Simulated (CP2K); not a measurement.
**Near-edge X-ray absorption of 1,3-dithiolane by TDDFT**

Wanted: line positions and strengths at the C K edge of 1,3-dithiolane.

Program: CP2K 2026.2. Level of theory: linear-response TDDFT with core-valence separation, all-electron GAPW. Results are calculated unless marked as measured.

### Step 1. The structure

Bond lengths: C1–C2 1.515 Å, C2–S3 1.811 Å, S3–C4 1.811 Å, C1–S5 1.811 Å, C4–S5 1.810 Å, C1–H6 1.096 Å, C1–H7 1.094 Å, C2–H8 1.094 Å, C2–H9 1.096 Å, C4–H10 1.093 Å, C4–H11 1.093 Å. Angles: C1–C2–S3 107.5°, C1–C2–H8 111.0°, C1–C2–H9 111.5°, S3–C2–H8 109.8°, S3–C2–H9 109.2°, H8–C2–H9 107.8°, C2–C1–S5 107.5°, C2–C1–H6 111.5°, C2–C1–H7 111.0°, S5–C1–H6 109.2°, S5–C1–H7 109.8°, H6–C1–H7 107.8°, C2–S3–C4 96.7°, S3–C4–S5 110.7°.

### Step 2. Relaxing the start structure

The start structure is a rough guess, built from the bonding pattern.

Input file run.inp:

```
&GLOBAL
  PROJECT mol
  RUN_TYPE GEO_OPT
  PRINT_LEVEL LOW
  PREFERRED_DIAG_LIBRARY SCALAPACK
&END GLOBAL
&MOTION
  &GEO_OPT
    OPTIMIZER BFGS
    MAX_ITER 60
    MAX_FORCE 6.0E-4
    MAX_DR 6.0E-3
    RMS_DR 3.0E-3
  &END GEO_OPT
&END MOTION
&FORCE_EVAL
  &DFT
    BASIS_SET_FILE_NAME BASIS_MOLOPT_UZH
    POTENTIAL_FILE_NAME POTENTIAL_UZH
    CHARGE 0
    &MGRID
      CUTOFF 320
      REL_CUTOFF 40
    &END MGRID
    &SCF
      EPS_SCF 1.0E-6
      MAX_SCF 60
    &END SCF
    &XC
      &XC_FUNCTIONAL PBE
      &END XC_FUNCTIONAL
    &END XC
  &END DFT
  &SUBSYS
    &CELL
      ABC 12 12 12
      PERIODIC XYZ
    &END CELL
    &TOPOLOGY
      &CENTER_COORDINATES
      &END CENTER_COORDINATES
    &END TOPOLOGY
    &COORD
      C    -0.662700    0.991700   -0.198400
      C    -1.129400   -0.411900    0.129000
      S     0.217700   -1.243600    1.008400
      C     1.574700   -0.509400    0.060900
      S     0.973900    0.858100   -0.962200
      H    -0.590300    1.611400    0.702200
      H    -1.354900    1.484100   -0.887800
      H    -2.025100   -0.390700    0.757000
      H    -1.370400   -0.977100   -0.778100
      H     2.340000   -0.142400    0.750100
      H     2.026600   -1.270200   -0.581100
    &END COORD
    &KIND C
      BASIS_SET TZV2P-MOLOPT-PBE-GTH-q4
      POTENTIAL GTH-PBE-q4
    &END KIND
    &KIND S
      BASIS_SET TZV2P-MOLOPT-PBE-GTH-q6
      POTENTIAL GTH-PBE-q6
    &END KIND
    &KIND H
      BASIS_SET TZV2P-MOLOPT-PBE-GTH-q1
      POTENTIAL GTH-PBE-q1
    &END KIND
  &END SUBSYS
&END FORCE_EVAL
```

The run is started by

```sh
> OMP_NUM_THREADS=2 cp2k.psmp -i run.inp -o run.out
```

Numbers of over 12 decimals in the logs are rounded to 6 here.

The log of the run:

```text
 [... set-up and first SCF ...]
    14 DIIS/Diag.  0.49E-06    1.4     0.00000057       -41.0369252023 -2.84E-12
  *** SCF run converged in    14 steps ***
  Electronic density on regular grids:        -30.0000000000        0.0000000000
  Core density on regular grids:               29.9999999973       -0.0000000027
  Total charge density on r-space grids:       -0.0000000027
  Total charge density g-space grids:          -0.0000000027
  Overlap energy of the core charge distribution:               1.73665e-06
[...]
Total charge density on r-space grids:       -0.0000000027
  Total charge density g-space grids:          -0.0000000027
  Overlap energy of the core charge distribution:               1.56149e-06
  Self energy of the core charge distribution:                -96.778839
  Core Hamiltonian energy:                                     26.226567
  Hartree energy:                                              41.385535
  Exchange-correlation energy:                                -11.871516
  Total energy:                                               -41.038251
 ENERGY| Total FORCE_EVAL ( QS ) energy [hartree]            -41.038251
```

It took 1.9 min on 2 threads of Arm Neoverse V1, shared host; peak memory 1 GiB; 2.9 min of CPU time.

The optimisation converged. Bond lengths (Å): C1–C2 1.523, C1–S5 1.820, C2–S3 1.820, S3–C4 1.831, C4–S5 1.831, C–H 1.097 to 1.100.

### Step 3. C K edge, PBEh(45%), aug-cc-pVDZ

One atom of each bonding pattern is excited: C1 (bonded to C, S and 2 H), counted 2 times and C4 (bonded to 2 S and 2 H).

Input file run.inp:

```
&GLOBAL
  PROJECT mol
  RUN_TYPE ENERGY
  PRINT_LEVEL LOW
  PREFERRED_DIAG_LIBRARY SCALAPACK
&END GLOBAL
&FORCE_EVAL
  &DFT
    BASIS_SET_FILE_NAME EMSL_BASIS_SETS
    POTENTIAL_FILE_NAME POTENTIAL
    AUTO_BASIS RI_XAS MEDIUM
    CHARGE 0
    &MGRID
      CUTOFF 300
      REL_CUTOFF 50
      NGRIDS 5
    &END MGRID
    &QS
      METHOD GAPW
    &END QS
    &POISSON
      PERIODIC NONE
      PSOLVER WAVELET
    &END POISSON
    &SCF
      SCF_GUESS ATOMIC
      EPS_SCF 1.0E-07
      MAX_SCF 60
    &END SCF
    &XC
      &XC_FUNCTIONAL
        &HYB_GGA_XC_PBEH
          _BETA 0.45
        &END HYB_GGA_XC_PBEH
      &END XC_FUNCTIONAL
      &HF
        FRACTION 0.45
        &MEMORY
          MAX_MEMORY 3600
        &END MEMORY
      &END HF
    &END XC
    &XAS_TDP
      &DONOR_STATES
        DEFINE_EXCITED BY_INDEX
        ATOM_LIST 1 4
        STATE_TYPES 1s 1s
        N_SEARCH 13
        LOCALIZE
      &END DONOR_STATES
      TAMM_DANCOFF T
      N_EXCITED 30
      GRID C 150 200
      &KERNEL
        RI_REGION 3
        &XC_FUNCTIONAL
          &HYB_GGA_XC_PBEH
            _BETA 0.45
          &END HYB_GGA_XC_PBEH
        &END XC_FUNCTIONAL
        &EXACT_EXCHANGE
          FRACTION 0.45
        &END EXACT_EXCHANGE
      &END KERNEL
    &END XAS_TDP
    &LOCALIZE
    &END LOCALIZE
  &END DFT
  &SUBSYS
    &CELL
      ABC 13 13 13
      PERIODIC NONE
    &END CELL
    &TOPOLOGY
      &CENTER_COORDINATES
      &END CENTER_COORDINATES
    &END TOPOLOGY
    &COORD
      C    -0.666462    0.998379   -0.194725
      C    -1.135249   -0.414841    0.125245
      S     0.210155   -1.236168    1.034749
      C     1.581400   -0.511579    0.061221
      S     0.964868    0.855580   -0.989306
      H    -0.605559    1.610306    0.714676
      H    -1.325923    1.496550   -0.920098
      H    -2.010831   -0.417503    0.790596
      H    -1.380312   -0.967010   -0.791595
      H     2.336376   -0.153924    0.772224
      H     2.031537   -1.259789   -0.602986
    &END COORD
    &KIND C
      BASIS_SET aug-cc-pVDZ
      POTENTIAL ALL
    &END KIND
    &KIND S
      BASIS_SET aug-cc-pVDZ
      POTENTIAL ALL
    &END KIND
    &KIND H
      BASIS_SET aug-cc-pVDZ
      POTENTIAL ALL
    &END KIND
  &END SUBSYS
&END FORCE_EVAL
```

The log of the run:

```text
[banner, memory and clock lines left out]
 [... set-up lines ...]
 [... banner ...]
 TOTAL NUMBERS AND MAXIMUM NUMBERS
  Total number of            - Atomic kinds:                                   3
                             - Atoms:                                         11
                             - Shell sets:                                    70
                             - Shells:                                        79
                             - Primitive Cartesian functions:                141
                             - Cartesian basis functions:                    187
                             - Spherical basis functions:                    177
  Maximum angular momentum of the orbital basis functions:                     2
 SCF PARAMETERS         Density guess:                                    ATOMIC
                        max_scf:                                              60
                        max_scf_history:                                       0
                        max_diis:                                              4
                        eps_scf:                                        1.00E-07
                        eps_scf_history:                                0.00E+00
                        eps_diis:                                       1.00E-01
                        eps_eigval:                                     1.00E-05
                        level_shift [a.u.]:                             0.000000
                        Mixing method:                           DIRECT_P_MIXING
                        No outer SCF
 Extrapolation method: initial_guess
 Number of electrons:                                                         56
 Number of occupied orbitals:                                                 28
 Number of molecular orbitals:                                                28
 Number of orbital functions:                                                177
 Number of independent orbital functions:                                    177
 SCF WAVEFUNCTION OPTIMIZATION
  Step     Update method      Time    Convergence         Total energy    Change
     1 P_Mix/Diag. 0.40E+00   17.5     0.38521343      -915.2461148386 -9.15E+02
     2 P_Mix/Diag. 0.40E+00    3.4     0.24355314      -914.5693209018  6.77E-01
     3 P_Mix/Diag. 0.40E+00    3.4     0.14964764      -914.2721214324  2.97E-01
     4 P_Mix/Diag. 0.40E+00    3.4     0.09221959      -914.1343974650  1.38E-01
     5 DIIS/Diag.  0.58E-02    3.4     0.06115779      -914.0667977694  6.76E-02
     6 DIIS/Diag.  0.68E-03    3.3     0.00387331      -913.9876698335  7.91E-02
     7 DIIS/Diag.  0.50E-03    3.4     0.00126295      -913.9876736325 -3.80E-06
     8 DIIS/Diag.  0.41E-03    3.4     0.00069159      -913.9876738992 -2.67E-07
     9 DIIS/Diag.  0.29E-04    3.3     0.00001995      -913.9876744729 -5.74E-07
    10 DIIS/Diag.  0.76E-05    3.3     0.00000732      -913.9876744751 -2.27E-09
    11 DIIS/Diag.  0.43E-05    3.3     0.00000175      -913.9876744753 -1.73E-10
    12 DIIS/Diag.  0.12E-05    3.3     0.00000054      -913.9876744753 -2.29E-11
    13 DIIS/Diag.  0.47E-06    3.2     0.00000030      -913.9876744753 -3.98E-12
    14 DIIS/Diag.  0.28E-06    3.3     0.00000013      -913.9876744753  5.68E-13
    15 DIIS/Diag.  0.60E-07    3.3     0.00000003      -913.9876744753 -2.27E-13
  *** SCF run converged in    15 steps ***
  Electronic density on regular grids:        -36.5287315251       19.4712684749
  Core density on regular grids:               56.0000000000       -0.0000000000
  Hard and soft densities (Lebedev):         -166.5348091452     -147.0635405211
  Total Rho_soft + Rho1_hard - Rho1_soft      -56.0000001492
  Total charge density (r-space):              -0.0000001492
  Total Rho_soft + Rho0_soft (g-space):         0.0000001412
  Overlap energy of the core charge distribution:               4.35552e-06
  Self energy of the core charge distribution:               -439.688068
  Core Hamiltonian energy:                                   -475.794142
  Hartree energy:                                             130.289793
  Exchange-correlation energy:                                -10.485176
  Hartree-Fock Exchange energy:                               -30.489274
  GAPW| Exc from hard and soft atomic rho1:                   -28.610077
  GAPW| local Eh = 1 center integrals:                        -59.210736
  Total energy:                                              -913.987674
  !===========================================================================!
  !                              XAS TDP                                      !
  !    Starting TDDFPT driven X-rays absorption spectroscopy calculations     !
  !===========================================================================!
  # Create and initialize the XAS_TDP environment
 LOCALIZE| The spread relative to a set of orbitals is computed
 LOCALIZE| Orbitals to be localized: Those with index between          1 and       13
 LOCALIZE| Spread defined by the Berry phase operator
 LOCALIZE| Optimal unitary transformation generated by Jacobi algorithm
  XAS_TDP| Reference calculation: Restricted Closed-Shell Kohn-Sham
  XAS_TDP| Tamm-Dancoff Approximation (TDA): On
  XAS_TDP| Transition Dipole Representation: VELOCITY
  XAS_TDP| EPS_PGF_XAS: 1.0E-05 (= EPS_PGF_ORB)
  XAS_TDP| EPS_FILTER: 1.0E-10
  XAS_TDP| Radial Grid(s) Info: Kind,  na,  nr
                                   C, 150, 200
  XAS_TDP| RI Region's Radius:  3.00 Ang
  XAS_TDP| XC Kernel Functional(s) used for the kernel:
 [... set-up lines ...]
  XAS_TDP| Exact Exchange Kernel: Yes
  EXACT_EXCHANGE| Scale: 0.450
  EXACT_EXCHANGE| Potential : Coulomb
  EXACT_EXCHANGE| EPS_SCREENING: 1.0E-08
  XAS_TDP| Overlap matrix occupation:  1.00
  # Localizing core orbitals for better identification
    Spread Functional     sum_in -w_i ln(|z_in|^2)    sum_in w_i(1-|z_in|^2)
                          sum_in w_i(1-|z_in|^2)/n
    Initial Spread (Berry) :                 6.8632888480        6.6390659555
                                             0.5106973812
    Localization by iterative Jacobi rotation
    Localization  for spin   1 converged in   9418 iterations
    Spread Functional     sum_in -w_i ln(|z_in|^2)    sum_in w_i(1-|z_in|^2)
                          sum_in w_i(1-|z_in|^2)/n
    Total Spread (Berry) :                   1.9085658124        1.9047871616
                                             0.1465220894
  # Diagonalize localized MOs wrt the KS matrix in the subspace of each excited
    atom for better donor state identification.
  # Assign the relevant subset of the   13  lowest energy MOs to excited atoms
                    Associated    Associated        Distance to   MO spread (Ang^2)
  Spin  MO index    atom index     atom kind    MO center (Ang)   -w_i ln(|z_ij|^2)
     1         3             4             C          1.191E-05           2.754E-02
     1         4             1             C          2.453E-05           2.755E-02
  # Integrating the xc kernel on the atomic grids ...
      Excited atom, natoms in RI_REGION:
                 1                    9
                 4                    7
  # Computing the RI 3-center Coulomb integrals ...
  # Computing the RI 3-center Exchange integrals for batch    1(/   1) of 2 atoms of kind: C
  # Start of calculations for donor state of type 1s for atom   1 of kind C
    The following localized MO(s) have been associated with the donor state(s)
    based on the overlap with the components of a minimal STO basis:
                                             Spin   MO index     overlap(sum)
                                                1          4          0.99131
    The next best overlap for spin 1 is 0.00000 for MO with index    1
    Mulliken population analysis retricted to the associated MO(s) yields:
                                                  Spin  MO index     charge
                                                     1         4      0.991
    Calculations done:
    First singlet XAS excitation energy (eV):                283.826148
  # Start of calculations for donor state of type 1s for atom   4 of kind C
    The following localized MO(s) have been associated with the donor state(s)
    based on the overlap with the components of a minimal STO basis:
                                             Spin   MO index     overlap(sum)
                                                1          3          0.99271
    The next best overlap for spin 1 is 0.00000 for MO with index    1
    Mulliken population analysis retricted to the associated MO(s) yields:
                                                  Spin  MO index     charge
                                                     1         3      0.993
    Calculations done:
    First singlet XAS excitation energy (eV):                284.290253
  !===========================================================================!
  !     End of TDDFPT driven X-rays absorption spectroscopy calculations      !
  !===========================================================================!
 ENERGY| Total FORCE_EVAL ( QS ) energy [hartree]           -913.987674
```

The job ended after 84 s (2 threads; peak memory 1.9 GiB).

177 basis functions. The leading line of an atom is its first one with 35 % of the strongest within 2.5 eV of its lowest line over the strength cut. The first lines with a strength over 0.0015, states within 0.01 eV together:

```csv
atom,energy (eV),states,"strength, one atom"
"C1 (bonded to C, S and 2 H), 2 alike",283.83,1,0.0394
,284.90,1,0.0155
,285.42,1,0.0219
,285.75,1,0.0050
,285.87,1,0.0017
,286.78,1,0.0100
,286.94,1,0.0037
C4 (bonded to 2 S and 2 H),284.29,1,0.0208
,284.38,1,0.0603
,285.44,1,0.0081
,285.94,1,0.0218
,286.37,1,0.0096
,286.58,1,0.0034
,287.17,1,0.0041
```

On this uncorrected scale the thresholds (GW2X ionisation energy less its shift, from the run below) lie at C1 287.1 and C4 287.5 eV; lines above them are discretised continuum.

Broadened with Gaussians of full width 0.5 eV, alike atoms added (oscillator strength per eV; rows of zeros left out):

```csv
E (eV),sum,C1,C4
283.25,0.004,0.004,0.000
283.50,0.046,0.046,0.000
283.75,0.141,0.138,0.003
284.00,0.145,0.106,0.039
284.25,0.154,0.021,0.133
284.50,0.130,0.011,0.119
284.75,0.074,0.046,0.028
285.00,0.067,0.063,0.004
285.25,0.086,0.075,0.011
285.50,0.108,0.089,0.020
285.75,0.083,0.050,0.033
286.00,0.062,0.019,0.043
286.25,0.041,0.010,0.031
286.50,0.046,0.024,0.022
286.75,0.060,0.050,0.010
287.00,0.048,0.039,0.009
287.25,0.027,0.016,0.011
287.50,0.029,0.025,0.004
287.75,0.066,0.064,0.002
288.00,0.098,0.089,0.009
288.25,0.080,0.061,0.020
288.50,0.058,0.027,0.031
288.75,0.051,0.015,0.036
289.00,0.039,0.016,0.023
289.25,0.035,0.026,0.010
289.50,0.035,0.031,0.004
289.75,0.038,0.035,0.003
290.00,0.024,0.022,0.001
290.25,0.011,0.010,0.002
290.50,0.010,0.005,0.004
290.75,0.012,0.008,0.004
```

### Step 4. GW2X correction, C K edge

Changed: GW2X switched on. The orbitals of the earlier run with this functional and basis are copied in, so most of the SCF is skipped.

run.inp, as its differences from that of step 3:

```diff
@@ -25,3 +25,3 @@
     &SCF
-      SCF_GUESS ATOMIC
+      SCF_GUESS RESTART
       EPS_SCF 1.0E-07
@@ -64,2 +64,4 @@
       &END KERNEL
+      &GW2X
+      &END GW2X
     &END XAS_TDP
```

The log of the run:

```text
 [... SCF ...]
 Total energy:                                              -913.987674
 [...]
  # Start of calculations for donor state of type 1s for atom   1 of kind C
    The following localized MO(s) have been associated with the donor state(s)
    based on the overlap with the components of a minimal STO basis:
                                             Spin   MO index     overlap(sum)
                                                1          4          0.99131
    The next best overlap for spin 1 is 0.00000 for MO with index    1
    Mulliken population analysis retricted to the associated MO(s) yields:
                                                  Spin  MO index     charge
                                                     1         4      0.991
    - GW2X correction for donor MO with spin  1 and MO index    4:
                             iteration                convergence (eV)
                                     1                       11.731332
                                     2                        1.798016
                                     3                        0.018794
                                     4                        0.000002
      Final GW2X shift for this donor MO (eV):   5.541810
    Calculations done:
    First singlet XAS excitation energy (eV):                289.367958
    Ionization potentials for XPS (GW2X):                    292.631880
  # Start of calculations for donor state of type 1s for atom   4 of kind C
    The following localized MO(s) have been associated with the donor state(s)
    based on the overlap with the components of a minimal STO basis:
                                             Spin   MO index     overlap(sum)
                                                1          3          0.99271
    The next best overlap for spin 1 is 0.00000 for MO with index    1
    Mulliken population analysis retricted to the associated MO(s) yields:
                                                  Spin  MO index     charge
                                                     1         3      0.993
    - GW2X correction for donor MO with spin  1 and MO index    3:
                             iteration                convergence (eV)
                                     1                       11.822550
                                     2                        2.058473
                                     3                        0.026779
                                     4                        0.000004
      Final GW2X shift for this donor MO (eV):   5.180340
    Calculations done:
    First singlet XAS excitation energy (eV):                289.470592
    Ionization potentials for XPS (GW2X):                    292.694831
  !===========================================================================!
  !     End of TDDFPT driven X-rays absorption spectroscopy calculations      !
  !===========================================================================!
 ENERGY| Total FORCE_EVAL ( QS ) energy [hartree]           -912.157090
```

The job ended after 38 s (2 threads; peak memory 1.9 GiB).

The closing ENERGY line (-912.157 Ha) differs from the SCF total energy (-913.988 Ha); it is printed after the GW2X step and isn't used here.

Against PBEh(45%) in aug-cc-pVDZ, the leading lines move by +5.54 eV (C1, to 289.37) and +5.18 eV (C4, to 289.56).

```csv
atom,GW2X shift (eV),core ionisation energy (eV),leading line (eV),term value (eV)
C1,5.54,292.63,289.37,3.26
C4,5.18,292.69,289.56,3.13
```

(Part 1 of 2 ends here.)

[Banner, clock and machine lines of the logs are left out without a mark of their own.]

[Logs are printed without paths, hosts, clocks, repeated set-up lines and the standing remarks that a program may print on its own settings, such as how far it seeks lower states.]

[Hosts, paths, dates, database ids (printed as entryN), source tags and the programs' standing remarks are cut or masked in the printed files.]
